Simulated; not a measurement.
# CdSe monolayer under biaxial strain in the plane of the sheet

Wanted: the shifts of the zone-centre modes of CdSe monolayer with strain.

Calculated with an electronic-structure code; DFT PBEsol, scalar-relativistic, plane waves, PAW; PAW set soft_1.

Report form: the programs' logs are mostly left out.

### 1. The starting structure

The cell holds 2 atoms: 1 Cd and 1 Se. Cell: a = 4.450 Å, b = 4.450 Å, c = 24.400 Å, α = 90.0°, β = 90.0°, γ = 120.0°. Vacuum lies along c. The height across the vacuum is the one that the program set for its solve, not the one typed.

### 2. Bringing the structure to rest

Harmonic phonons are second derivatives at a point where the forces vanish, and they are wanted at zero stress, so atoms and cell are relaxed first. The program lengthens the typed cell of 20.0 Å along the normal to 24.4 Å, as its cut-off of the electrostatics needs, and moves no atom.

The input, input.yaml:

```yaml
crystal:
  lattice:
    - [4.45, 0.0, 0.0]
    - [-2.225, 3.85381, 0.0]
    - [0.0, 0.0, 20.0]
  atoms:
    - { symbol: Cd, position: [0.333333, 0.666667, 0.5075] }
    - { symbol: Se, position: [0.666667, 0.333333, 0.4925] }
  periodic: [true, true, false]
kpoints:
  mp_grid: { grid: [9, 9, 1] }
hamiltonian:
  xc: pbesol
  pseudopotentials: { kind: paw, paw: { folder: soft_1 }, xc_functional: pbe }
scf:
  occupations: { method: gaussian, width: 0.02 }
output:
  forces: true
  stress: true
  eigenvalues: true
  write_density: true
  write_potential: true
  elf: true
  volumetric_format: npy
relax:
  adjacent_minimum: "off"
  f_tol: 0.005
  max_steps: 80
  cell: { stress_2d_tol: 0.02 }
```

Launch:

```
$ dft run input.yaml --threads 4 --pin off --max-ram 16384MiB --backend cpu --events-out ev --progress --plain --runs-dir out
```

The job ended after 23 s (4 threads of Arm Neoverse V1, shared host; peak memory 0.71 GiB; 86 s of CPU time).

Step by step:

| step | energy less that of the first step (eV) | largest force component (eV/Å) | volume (Å³) |
| --- | --- | --- | --- |
| 1 | 0.0000 | 0.0785 | 418.45 |
| 2 | -0.0257 | 0.0144 | 406.99 |
| 3 | -0.0280 | 0.0103 | 402.13 |
| 4 | -0.0281 | 0.0050 | 401.63 |
| 5 | -0.0281 | 0.0007 | 401.96 |
| 6* | -0.0278 | 0.0007 | 401.96 |

Relaxation steps marked * repeat the geometry before them on a plane-wave basis chosen anew for their cell, so energy and pressure can jump there.

The run keeps the 6 symmetry operations that it works with, so distortions that break them were not tested.

| cell as run | before | after | change |
| --- | --- | --- | --- |
| a (Å) | 4.450 | 4.361 | -2.0 % |
| b (Å) | 4.450 | 4.361 | -2.0 % |

Final coordinates:

```xyz
2
Lattice="4.3615 0.0000 0.0000 -2.1807 3.7771 0.0000 0.0000 0.0000 24.4000" Properties=species:S:1:pos:R:3
Cd    0.0000    2.5181   10.1475
Se    2.1807    1.2590    9.8525
```

This step gave:

```
gap on the k-mesh : 1.247 eV
area per atom     : 8.237 Å²
```

Electrostatic potential energy in the ac plane at fractional y = 0.333, with atoms of Se within 0.2 Å of it. With pseudopotentials it is smooth inside the atoms' cores, unlike the true potential.

Values in eV, 24 rows by 14 columns, each cell a mean:
```
 0.3  0.3  0.3  0.3  0.3  0.3  0.3  0.3  0.3  0.3  0.3  0.3  0.3  0.3
 0.2  0.2  0.2  0.2  0.2  0.2  0.2  0.2  0.2  0.2  0.2  0.2  0.2  0.2
-0.2 -0.2 -0.2 -0.2 -0.2 -0.2 -0.2 -0.2 -0.2 -0.2 -0.2 -0.2 -0.2 -0.2
-0.3 -0.3 -0.3 -0.3 -0.3 -0.3 -0.3 -0.3 -0.3 -0.3 -0.3 -0.3 -0.3 -0.3
-0.3 -0.3 -0.3 -0.3 -0.3 -0.3 -0.3 -0.3 -0.3 -0.3 -0.3 -0.3 -0.3 -0.3
-0.3 -0.3 -0.3 -0.3 -0.3 -0.3 -0.3 -0.3 -0.3 -0.3 -0.3 -0.3 -0.3 -0.3
-0.3 -0.3 -0.3 -0.3 -0.3 -0.3 -0.3 -0.3 -0.3 -0.3 -0.3 -0.3 -0.3 -0.3
-0.3 -0.3 -0.3 -0.3 -0.3 -0.3 -0.3 -0.3 -0.3 -0.3 -0.3 -0.3 -0.3 -0.3
-0.3 -0.3 -0.3 -0.3 -0.3 -0.3 -0.3 -0.3 -0.3 -0.3 -0.3 -0.3 -0.3 -0.3
-0.3 -0.3 -0.3 -0.3 -0.3 -0.3 -0.3 -0.3 -0.3 -0.3 -0.3 -0.3 -0.3 -0.3
-0.3 -0.3 -0.3 -0.3 -0.3 -0.3 -0.3 -0.3 -0.2 -0.2 -0.2 -0.3 -0.3 -0.3
-0.4 -0.4 -0.5 -0.5 -0.4 -0.3 -0.2 -0.1  0.0  0.0  0.0 -0.1 -0.2 -0.3
-0.9 -1.2 -1.4 -1.3 -1.0 -0.6 -0.4 -0.3 -0.4 -0.5 -0.4 -0.3 -0.3 -0.5
-3.3 -4.0 -4.7 -4.4 -3.6 -3.5 -5.0 -6.8 -7.1 -5.9 -7.0 -7.0 -5.6 -3.8
-3.3 -3.6 -4.1 -3.9 -3.4 -4.5 -7.2 -8.1 -5.5 -3.4 -4.4 -8.1 -7.7 -5.3
-0.5 -0.6 -0.7 -0.7 -0.5 -0.5 -0.9 -2.1 -3.0 -3.5 -3.2 -2.4 -1.2 -0.6
 0.2  0.2  0.1  0.1  0.2  0.3  0.4  0.4  0.4  0.4  0.4  0.4  0.4  0.3
 0.3  0.3  0.3  0.3  0.3  0.3  0.3  0.4  0.4  0.4  0.4  0.4  0.3  0.3
 0.3  0.3  0.3  0.3  0.3  0.3  0.3  0.3  0.3  0.3  0.3  0.3  0.3  0.3
 0.3  0.3  0.3  0.3  0.3  0.3  0.3  0.3  0.3  0.3  0.3  0.3  0.3  0.3
 0.3  0.3  0.3  0.3  0.3  0.3  0.3  0.3  0.3  0.3  0.3  0.3  0.3  0.3
 0.3  0.3  0.3  0.3  0.3  0.3  0.3  0.3  0.3  0.3  0.3  0.3  0.3  0.3
 0.3  0.3  0.3  0.3  0.3  0.3  0.3  0.3  0.3  0.3  0.3  0.3  0.3  0.3
 0.3  0.3  0.3  0.3  0.3  0.3  0.3  0.3  0.3  0.3  0.3  0.3  0.3  0.3
```
Columns run along a (4.4 Å; values clipped at the 3rd and 97th percentile), rows up along c (24.4 Å). Atoms in or near the plane, at fractional coordinates: Se at (0.67, 0.40).

Valence density in the ac plane at fractional y = 0.333, with atoms of Se within 0.2 Å of it. It is the smooth field of the valence electrons, not physical close to the nuclei.

Values in e/Å³, 24 rows by 14 columns, each cell a mean:
```
 0  0  0  0  0  0  0  0  0  0  0  0  0  0
 0  0  0  0  0  0  0  0  0  0  0  0  0  0
 0  0  0  0  0  0  0  0  0  0  0  0  0  0
 0  0  0  0  0  0  0  0  0  0  0  0  0  0
 0  0  0  0  0  0  0  0  0  0  0  0  0  0
 0  0  0  0  0  0  0  0  0  0  0  0  0  0
 0  0  0  0  0  0  0  0  0  0  0  0  0  0
 0  0  0  0  0  0  0  0  0  0  0  0  0  0
 0  0  0  0  0  0  0  0  0  0  0  0  0  0
 0  0  0  0  0  0  0  0  0  0  0  0  0  0
 0  0  0  0  0  0  0  0  0  0  0  0  0  0
 0  0  0  0  0  0  0  0  0  0  0  0  0  0
 0  0  0  0  0  0  0  0  0  0  0  0  0  0
 0  0  0  0  0  0  0  1  2  5  3  1  0  0
 0  0  0  0  0  0  0  1  8 23 13  2  1  0
 0  0  0  0  0  0  0  0  0  0  0  0  0  0
 0  0  0  0  0  0  0  0  0  0  0  0  0  0
 0  0  0  0  0  0  0  0  0  0  0  0  0  0
 0  0  0  0  0  0  0  0  0  0  0  0  0  0
 0  0  0  0  0  0  0  0  0  0  0  0  0  0
 0  0  0  0  0  0  0  0  0  0  0  0  0  0
 0  0  0  0  0  0  0  0  0  0  0  0  0  0
 0  0  0  0  0  0  0  0  0  0  0  0  0  0
 0  0  0  0  0  0  0  0  0  0  0  0  0  0
```
Columns run along a (4.4 Å), rows up along c (24.4 Å). Atoms in or near the plane, at fractional coordinates: Se at (0.67, 0.40).

ELF in the ac plane at fractional y = 0.333, with atoms of Se within 0.2 Å of it. It is the smooth field of the valence electrons, not physical close to the nuclei.

Values, 24 rows by 14 columns, each cell a mean:
```
0.00 0.00 0.00 0.00 0.00 0.00 0.00 0.00 0.00 0.00 0.00 0.00 0.00 0.00
0.00 0.00 0.00 0.00 0.00 0.00 0.00 0.00 0.00 0.00 0.00 0.00 0.00 0.00
0.00 0.00 0.00 0.00 0.00 0.00 0.00 0.00 0.00 0.00 0.00 0.00 0.00 0.00
0.00 0.00 0.00 0.00 0.00 0.00 0.00 0.00 0.00 0.00 0.00 0.00 0.00 0.00
0.00 0.00 0.00 0.00 0.00 0.00 0.00 0.00 0.00 0.00 0.00 0.00 0.00 0.00
0.00 0.00 0.00 0.00 0.00 0.00 0.00 0.00 0.00 0.00 0.00 0.00 0.00 0.00
0.00 0.00 0.00 0.00 0.00 0.00 0.00 0.00 0.00 0.00 0.00 0.00 0.00 0.00
0.00 0.00 0.00 0.00 0.00 0.00 0.00 0.00 0.00 0.00 0.00 0.00 0.00 0.00
0.00 0.00 0.00 0.00 0.00 0.00 0.00 0.00 0.00 0.00 0.00 0.00 0.00 0.00
0.00 0.00 0.00 0.00 0.00 0.00 0.00 0.00 0.00 0.00 0.00 0.00 0.00 0.00
0.00 0.00 0.00 0.00 0.00 0.00 0.00 0.01 0.01 0.01 0.01 0.01 0.01 0.00
0.02 0.01 0.01 0.01 0.02 0.03 0.06 0.10 0.14 0.15 0.14 0.11 0.07 0.04
0.12 0.09 0.08 0.09 0.11 0.20 0.34 0.50 0.58 0.61 0.59 0.53 0.39 0.24
0.26 0.18 0.17 0.18 0.23 0.45 0.67 0.76 0.71 0.65 0.69 0.75 0.72 0.54
0.31 0.17 0.15 0.16 0.25 0.53 0.73 0.73 0.55 0.39 0.48 0.69 0.75 0.63
0.17 0.07 0.05 0.06 0.13 0.35 0.57 0.74 0.80 0.82 0.81 0.76 0.63 0.43
0.03 0.01 0.00 0.01 0.02 0.07 0.16 0.28 0.35 0.38 0.36 0.30 0.19 0.10
0.00 0.00 0.00 0.00 0.00 0.00 0.01 0.03 0.04 0.04 0.04 0.03 0.02 0.01
0.00 0.00 0.00 0.00 0.00 0.00 0.00 0.00 0.00 0.00 0.00 0.00 0.00 0.00
0.00 0.00 0.00 0.00 0.00 0.00 0.00 0.00 0.00 0.00 0.00 0.00 0.00 0.00
0.00 0.00 0.00 0.00 0.00 0.00 0.00 0.00 0.00 0.00 0.00 0.00 0.00 0.00
0.00 0.00 0.00 0.00 0.00 0.00 0.00 0.00 0.00 0.00 0.00 0.00 0.00 0.00
0.00 0.00 0.00 0.00 0.00 0.00 0.00 0.00 0.00 0.00 0.00 0.00 0.00 0.00
0.00 0.00 0.00 0.00 0.00 0.00 0.00 0.00 0.00 0.00 0.00 0.00 0.00 0.00
```
Columns run along a (4.4 Å), rows up along c (24.4 Å). Atoms in or near the plane, at fractional coordinates: Se at (0.67, 0.40).

### 3. Tight relaxation

Phonons need small forces and stress, so the relaxation is finished with tight tolerances on 9×9×1 k points.

input.yaml, the sections that differ from step 2:

```yaml
crystal:
  lattice:
    - [4.36145681, 0.0, 0.0]
    - [-2.180728405, 3.777132395, 0.0]
    - [0.0, 0.0, 24.4]
  atoms:
    - { symbol: Cd, position: [0.3333333333, 0.6666666667, 0.4158831662] }
    - { symbol: Se, position: [0.6666666667, 0.3333333333, 0.403788965] }
  periodic: [true, true, false]
scf:
  occupations: { method: fixed }
relax:
  adjacent_minimum: "off"
  f_tol: 0.001
  max_steps: 60
  cell: { stress_2d_tol: 0.002 }
# kpoints, hamiltonian, output: as in step 2
```

Wall time 10 s (4 threads); peak memory 0.68 GiB; 37 s of CPU time.

Little changed from the start: no atom moved by 0.005 Å and no cell edge by 0.1 %.

Electrostatic potential energy in the ac plane at fractional y = 0.333, with atoms of Se within 0.2 Å of it. With pseudopotentials it is smooth inside the atoms' cores, unlike the true potential.

Values in eV, 24 rows by 14 columns, each cell a mean:
```
 0.3  0.3  0.3  0.3  0.3  0.3  0.3  0.3  0.3  0.3  0.3  0.3  0.3  0.3
 0.2  0.2  0.2  0.2  0.2  0.2  0.2  0.2  0.2  0.2  0.2  0.2  0.2  0.2
-0.2 -0.2 -0.2 -0.2 -0.2 -0.2 -0.2 -0.2 -0.2 -0.2 -0.2 -0.2 -0.2 -0.2
-0.3 -0.3 -0.3 -0.3 -0.3 -0.3 -0.3 -0.3 -0.3 -0.3 -0.3 -0.3 -0.3 -0.3
-0.3 -0.3 -0.3 -0.3 -0.3 -0.3 -0.3 -0.3 -0.3 -0.3 -0.3 -0.3 -0.3 -0.3
-0.3 -0.3 -0.3 -0.3 -0.3 -0.3 -0.3 -0.3 -0.3 -0.3 -0.3 -0.3 -0.3 -0.3
-0.3 -0.3 -0.3 -0.3 -0.3 -0.3 -0.3 -0.3 -0.3 -0.3 -0.3 -0.3 -0.3 -0.3
-0.3 -0.3 -0.3 -0.3 -0.3 -0.3 -0.3 -0.3 -0.3 -0.3 -0.3 -0.3 -0.3 -0.3
-0.3 -0.3 -0.3 -0.3 -0.3 -0.3 -0.3 -0.3 -0.3 -0.3 -0.3 -0.3 -0.3 -0.3
-0.3 -0.3 -0.3 -0.3 -0.3 -0.3 -0.3 -0.3 -0.3 -0.3 -0.3 -0.3 -0.3 -0.3
-0.3 -0.3 -0.3 -0.3 -0.3 -0.3 -0.3 -0.3 -0.2 -0.2 -0.2 -0.3 -0.3 -0.3
-0.4 -0.4 -0.5 -0.5 -0.4 -0.3 -0.2 -0.1  0.0  0.0  0.0 -0.1 -0.2 -0.3
-0.9 -1.2 -1.4 -1.3 -1.0 -0.6 -0.4 -0.3 -0.4 -0.5 -0.4 -0.3 -0.3 -0.5
-3.3 -4.0 -4.7 -4.4 -3.6 -3.5 -5.0 -6.8 -7.1 -5.9 -7.0 -7.0 -5.6 -3.8
-3.3 -3.6 -4.1 -3.9 -3.4 -4.5 -7.2 -8.1 -5.5 -3.4 -4.4 -8.1 -7.7 -5.3
-0.5 -0.6 -0.7 -0.7 -0.5 -0.5 -0.9 -2.1 -3.0 -3.5 -3.2 -2.4 -1.2 -0.6
 0.2  0.2  0.1  0.1  0.2  0.3  0.4  0.4  0.4  0.4  0.4  0.4  0.4  0.3
 0.3  0.3  0.3  0.3  0.3  0.3  0.3  0.4  0.4  0.4  0.4  0.4  0.3  0.3
 0.3  0.3  0.3  0.3  0.3  0.3  0.3  0.3  0.3  0.3  0.3  0.3  0.3  0.3
 0.3  0.3  0.3  0.3  0.3  0.3  0.3  0.3  0.3  0.3  0.3  0.3  0.3  0.3
 0.3  0.3  0.3  0.3  0.3  0.3  0.3  0.3  0.3  0.3  0.3  0.3  0.3  0.3
 0.3  0.3  0.3  0.3  0.3  0.3  0.3  0.3  0.3  0.3  0.3  0.3  0.3  0.3
 0.3  0.3  0.3  0.3  0.3  0.3  0.3  0.3  0.3  0.3  0.3  0.3  0.3  0.3
 0.3  0.3  0.3  0.3  0.3  0.3  0.3  0.3  0.3  0.3  0.3  0.3  0.3  0.3
```
Columns run along a (4.4 Å; values clipped at the 3rd and 97th percentile), rows up along c (24.4 Å). Atoms in or near the plane, at fractional coordinates: Se at (0.67, 0.40).

Valence density in the ac plane at fractional y = 0.333, with atoms of Se within 0.2 Å of it. It is the smooth field of the valence electrons, not physical close to the nuclei.

Ten steps, logarithmic in the rise over the least value, from '0' (0 e/Å³) to '9' (23 e/Å³), each cell a mean:
```
00000000000000
00000000000000
00000000000000
00000000000000
00000000000000
00000000000000
00000000000000
00000000000000
00000000000000
00000000000000
00000000000000
00000000000000
00000000000000
10101112565321
10001124798521
00000001111100
00000000000000
00000000000000
00000000000000
00000000000000
00000000000000
00000000000000
00000000000000
00000000000000
```
Columns run along a (4.4 Å), rows up along c (24.4 Å). Atoms in or near the plane, at fractional coordinates: Se at (0.67, 0.40).

ELF in the ac plane at fractional y = 0.333, with atoms of Se within 0.2 Å of it. It is the smooth field of the valence electrons, not physical close to the nuclei.

Values, 24 rows by 14 columns, each cell a mean:
```
0.00 0.00 0.00 0.00 0.00 0.00 0.00 0.00 0.00 0.00 0.00 0.00 0.00 0.00
0.00 0.00 0.00 0.00 0.00 0.00 0.00 0.00 0.00 0.00 0.00 0.00 0.00 0.00
0.00 0.00 0.00 0.00 0.00 0.00 0.00 0.00 0.00 0.00 0.00 0.00 0.00 0.00
0.00 0.00 0.00 0.00 0.00 0.00 0.00 0.00 0.00 0.00 0.00 0.00 0.00 0.00
0.00 0.00 0.00 0.00 0.00 0.00 0.00 0.00 0.00 0.00 0.00 0.00 0.00 0.00
0.00 0.00 0.00 0.00 0.00 0.00 0.00 0.00 0.00 0.00 0.00 0.00 0.00 0.00
0.00 0.00 0.00 0.00 0.00 0.00 0.00 0.00 0.00 0.00 0.00 0.00 0.00 0.00
0.00 0.00 0.00 0.00 0.00 0.00 0.00 0.00 0.00 0.00 0.00 0.00 0.00 0.00
0.00 0.00 0.00 0.00 0.00 0.00 0.00 0.00 0.00 0.00 0.00 0.00 0.00 0.00
0.00 0.00 0.00 0.00 0.00 0.00 0.00 0.00 0.00 0.00 0.00 0.00 0.00 0.00
0.00 0.00 0.00 0.00 0.00 0.00 0.00 0.01 0.01 0.01 0.01 0.01 0.01 0.00
0.02 0.01 0.01 0.01 0.02 0.03 0.06 0.10 0.14 0.15 0.14 0.11 0.07 0.04
0.12 0.09 0.08 0.09 0.11 0.20 0.34 0.50 0.58 0.61 0.59 0.53 0.39 0.24
0.26 0.18 0.17 0.18 0.23 0.45 0.67 0.76 0.71 0.65 0.69 0.75 0.72 0.54
0.31 0.17 0.15 0.16 0.25 0.53 0.73 0.73 0.55 0.39 0.48 0.69 0.75 0.63
0.17 0.07 0.05 0.06 0.13 0.35 0.57 0.74 0.80 0.82 0.81 0.76 0.63 0.43
0.03 0.01 0.00 0.01 0.02 0.07 0.16 0.28 0.35 0.38 0.36 0.30 0.19 0.10
0.00 0.00 0.00 0.00 0.00 0.00 0.01 0.03 0.04 0.04 0.04 0.03 0.02 0.01
0.00 0.00 0.00 0.00 0.00 0.00 0.00 0.00 0.00 0.00 0.00 0.00 0.00 0.00
0.00 0.00 0.00 0.00 0.00 0.00 0.00 0.00 0.00 0.00 0.00 0.00 0.00 0.00
0.00 0.00 0.00 0.00 0.00 0.00 0.00 0.00 0.00 0.00 0.00 0.00 0.00 0.00
0.00 0.00 0.00 0.00 0.00 0.00 0.00 0.00 0.00 0.00 0.00 0.00 0.00 0.00
0.00 0.00 0.00 0.00 0.00 0.00 0.00 0.00 0.00 0.00 0.00 0.00 0.00 0.00
0.00 0.00 0.00 0.00 0.00 0.00 0.00 0.00 0.00 0.00 0.00 0.00 0.00 0.00
```
Columns run along a (4.4 Å), rows up along c (24.4 Å). Atoms in or near the plane, at fractional coordinates: Se at (0.67, 0.40).

The largest force component left is 0.74 meV/Å, within the tolerances set.

### 4. Zone-centre response at rest

Phonons follow from the second derivative of the energy, found here by linear response.

The modes at rest are the reference of the series.

input.yaml, the sections that differ from step 3:

```yaml
output:
  eigenvalues: true
phonons:
  method: dfpt
# crystal, kpoints, hamiltonian, scf: as in step 3
# relax: removed
```

Run time: 35 s. Hardware: 4 threads; peak memory 1.2 GiB.

Numbers from this step:

* sum-rule residual before enforcement: 9.00e-5 eV/Å²
* point group: 3m
* highest optical mode at the zone centre (no LO-TO term): 212.7 cm⁻¹
* lowest optical zone-centre mode: 52.43 cm⁻¹

Without the LO-TO term. Patterns of degenerate modes are one choice out of their space. Modes at Γ, with each element's share of the kinetic energy:

| mode | frequency (cm⁻¹) | symmetry | Cd % | Se % |
| --- | --- | --- | --- | --- |
| 1 | 0.0 | acoustic | 59 | 41 |
| 2 | 0.0 | acoustic | 59 | 41 |
| 3 | 0.0 | acoustic | 59 | 41 |
| 4 | 52.4 | A1 | 41 | 59 |
| 5 | 212.7 | E | 41 | 59 |
| 6 | 212.7 | E | 41 | 59 |

Displacements in mode 4 (52.4 cm⁻¹), the largest set to 1:
```
Cd1  0.00  0.00 -0.70
Se2  0.00  0.00  1.00
```

Displacements in mode 5 (212.7 cm⁻¹), the largest set to 1:
```
Cd1  0.00 -0.70  0.00
Se2  0.00  1.00  0.00
```

Before it was imposed, the acoustic sum rule was missed by 9.0e-5 eV/Å². Small misses are needed for a sound result but don't prove that mesh and cutoff are converged. The lowest optical mode is real, 52.4 cm⁻¹.

### 5. A member of the series: biaxial strain of +5 % in the plane of the sheet

The cell takes a biaxial strain of +5 % in the plane of the sheet. The cell is held, and the atoms relax in it.

input.yaml, the sections that differ from step 4:

```yaml
crystal:
  lattice:
    - [4.5795296505, 0.0, 0.0]
    - [-2.2897648253, 3.9659890147, 0.0]
    - [0.0, 0.0, 24.4]
  atoms:
    - { symbol: Cd, position: [0.3333333333, 0.6666666667, 0.4098537797] }
    - { symbol: Se, position: [0.6666666667, 0.3333333333, 0.4098183515] }
  periodic: [true, true, false]
scf:
  occupations: { method: gaussian, width: 0.02 }
output:
  forces: true
  stress: true
  eigenvalues: true
relax:
  adjacent_minimum: "off"
  f_tol: 0.001
  max_steps: 60
# kpoints, hamiltonian: as in step 4
# phonons: removed
```

The job ended after 7.6 s (4 threads; peak memory 0.72 GiB; 28 s of CPU time).

No atom moved by 0.005 Å in the relaxation.

This step gave:

| Property | Result |
| --- | --- |
| gap on the k-mesh | 0.6082 eV |
| area per atom | 9.081 Å² |

The largest force component left is 0.25 meV/Å.

### 6. Modes of this member: biaxial strain of +5 % in the plane of the sheet

The zone-centre modes follow for biaxial strain of +5 % in the plane of the sheet.

input.yaml: that of step 5 with these lines changed.

```diff
@@ -15,10 +15,6 @@
 scf:
-  occupations: { method: gaussian, width: 0.02 }
+  occupations: { method: fixed }
 output:
-  forces: true
-  stress: true
   eigenvalues: true
-relax:
-  adjacent_minimum: "off"
-  f_tol: 0.001
-  max_steps: 60
+phonons:
+  method: dfpt
```

It took 40 s on 4 threads; peak memory 1.3 GiB; 2.5 min of CPU time.

This step gave:

```
sum-rule residual before enforcement                    : 6.71e-5 eV/Å²
highest optical mode at the zone centre (no LO-TO term) : 163.1 cm⁻¹
lowest optical zone-centre mode                         : 41.54 cm⁻¹
```

[end of part 1 of 2]

[Logs are printed without paths, hosts, clocks, repeated set-up lines and the standing remarks that a program may print on its own settings, such as how far it seeks lower states.]

[Hosts, paths, dates, database ids (printed as entryN), source tags and the programs' standing remarks are cut or masked in the printed files.]
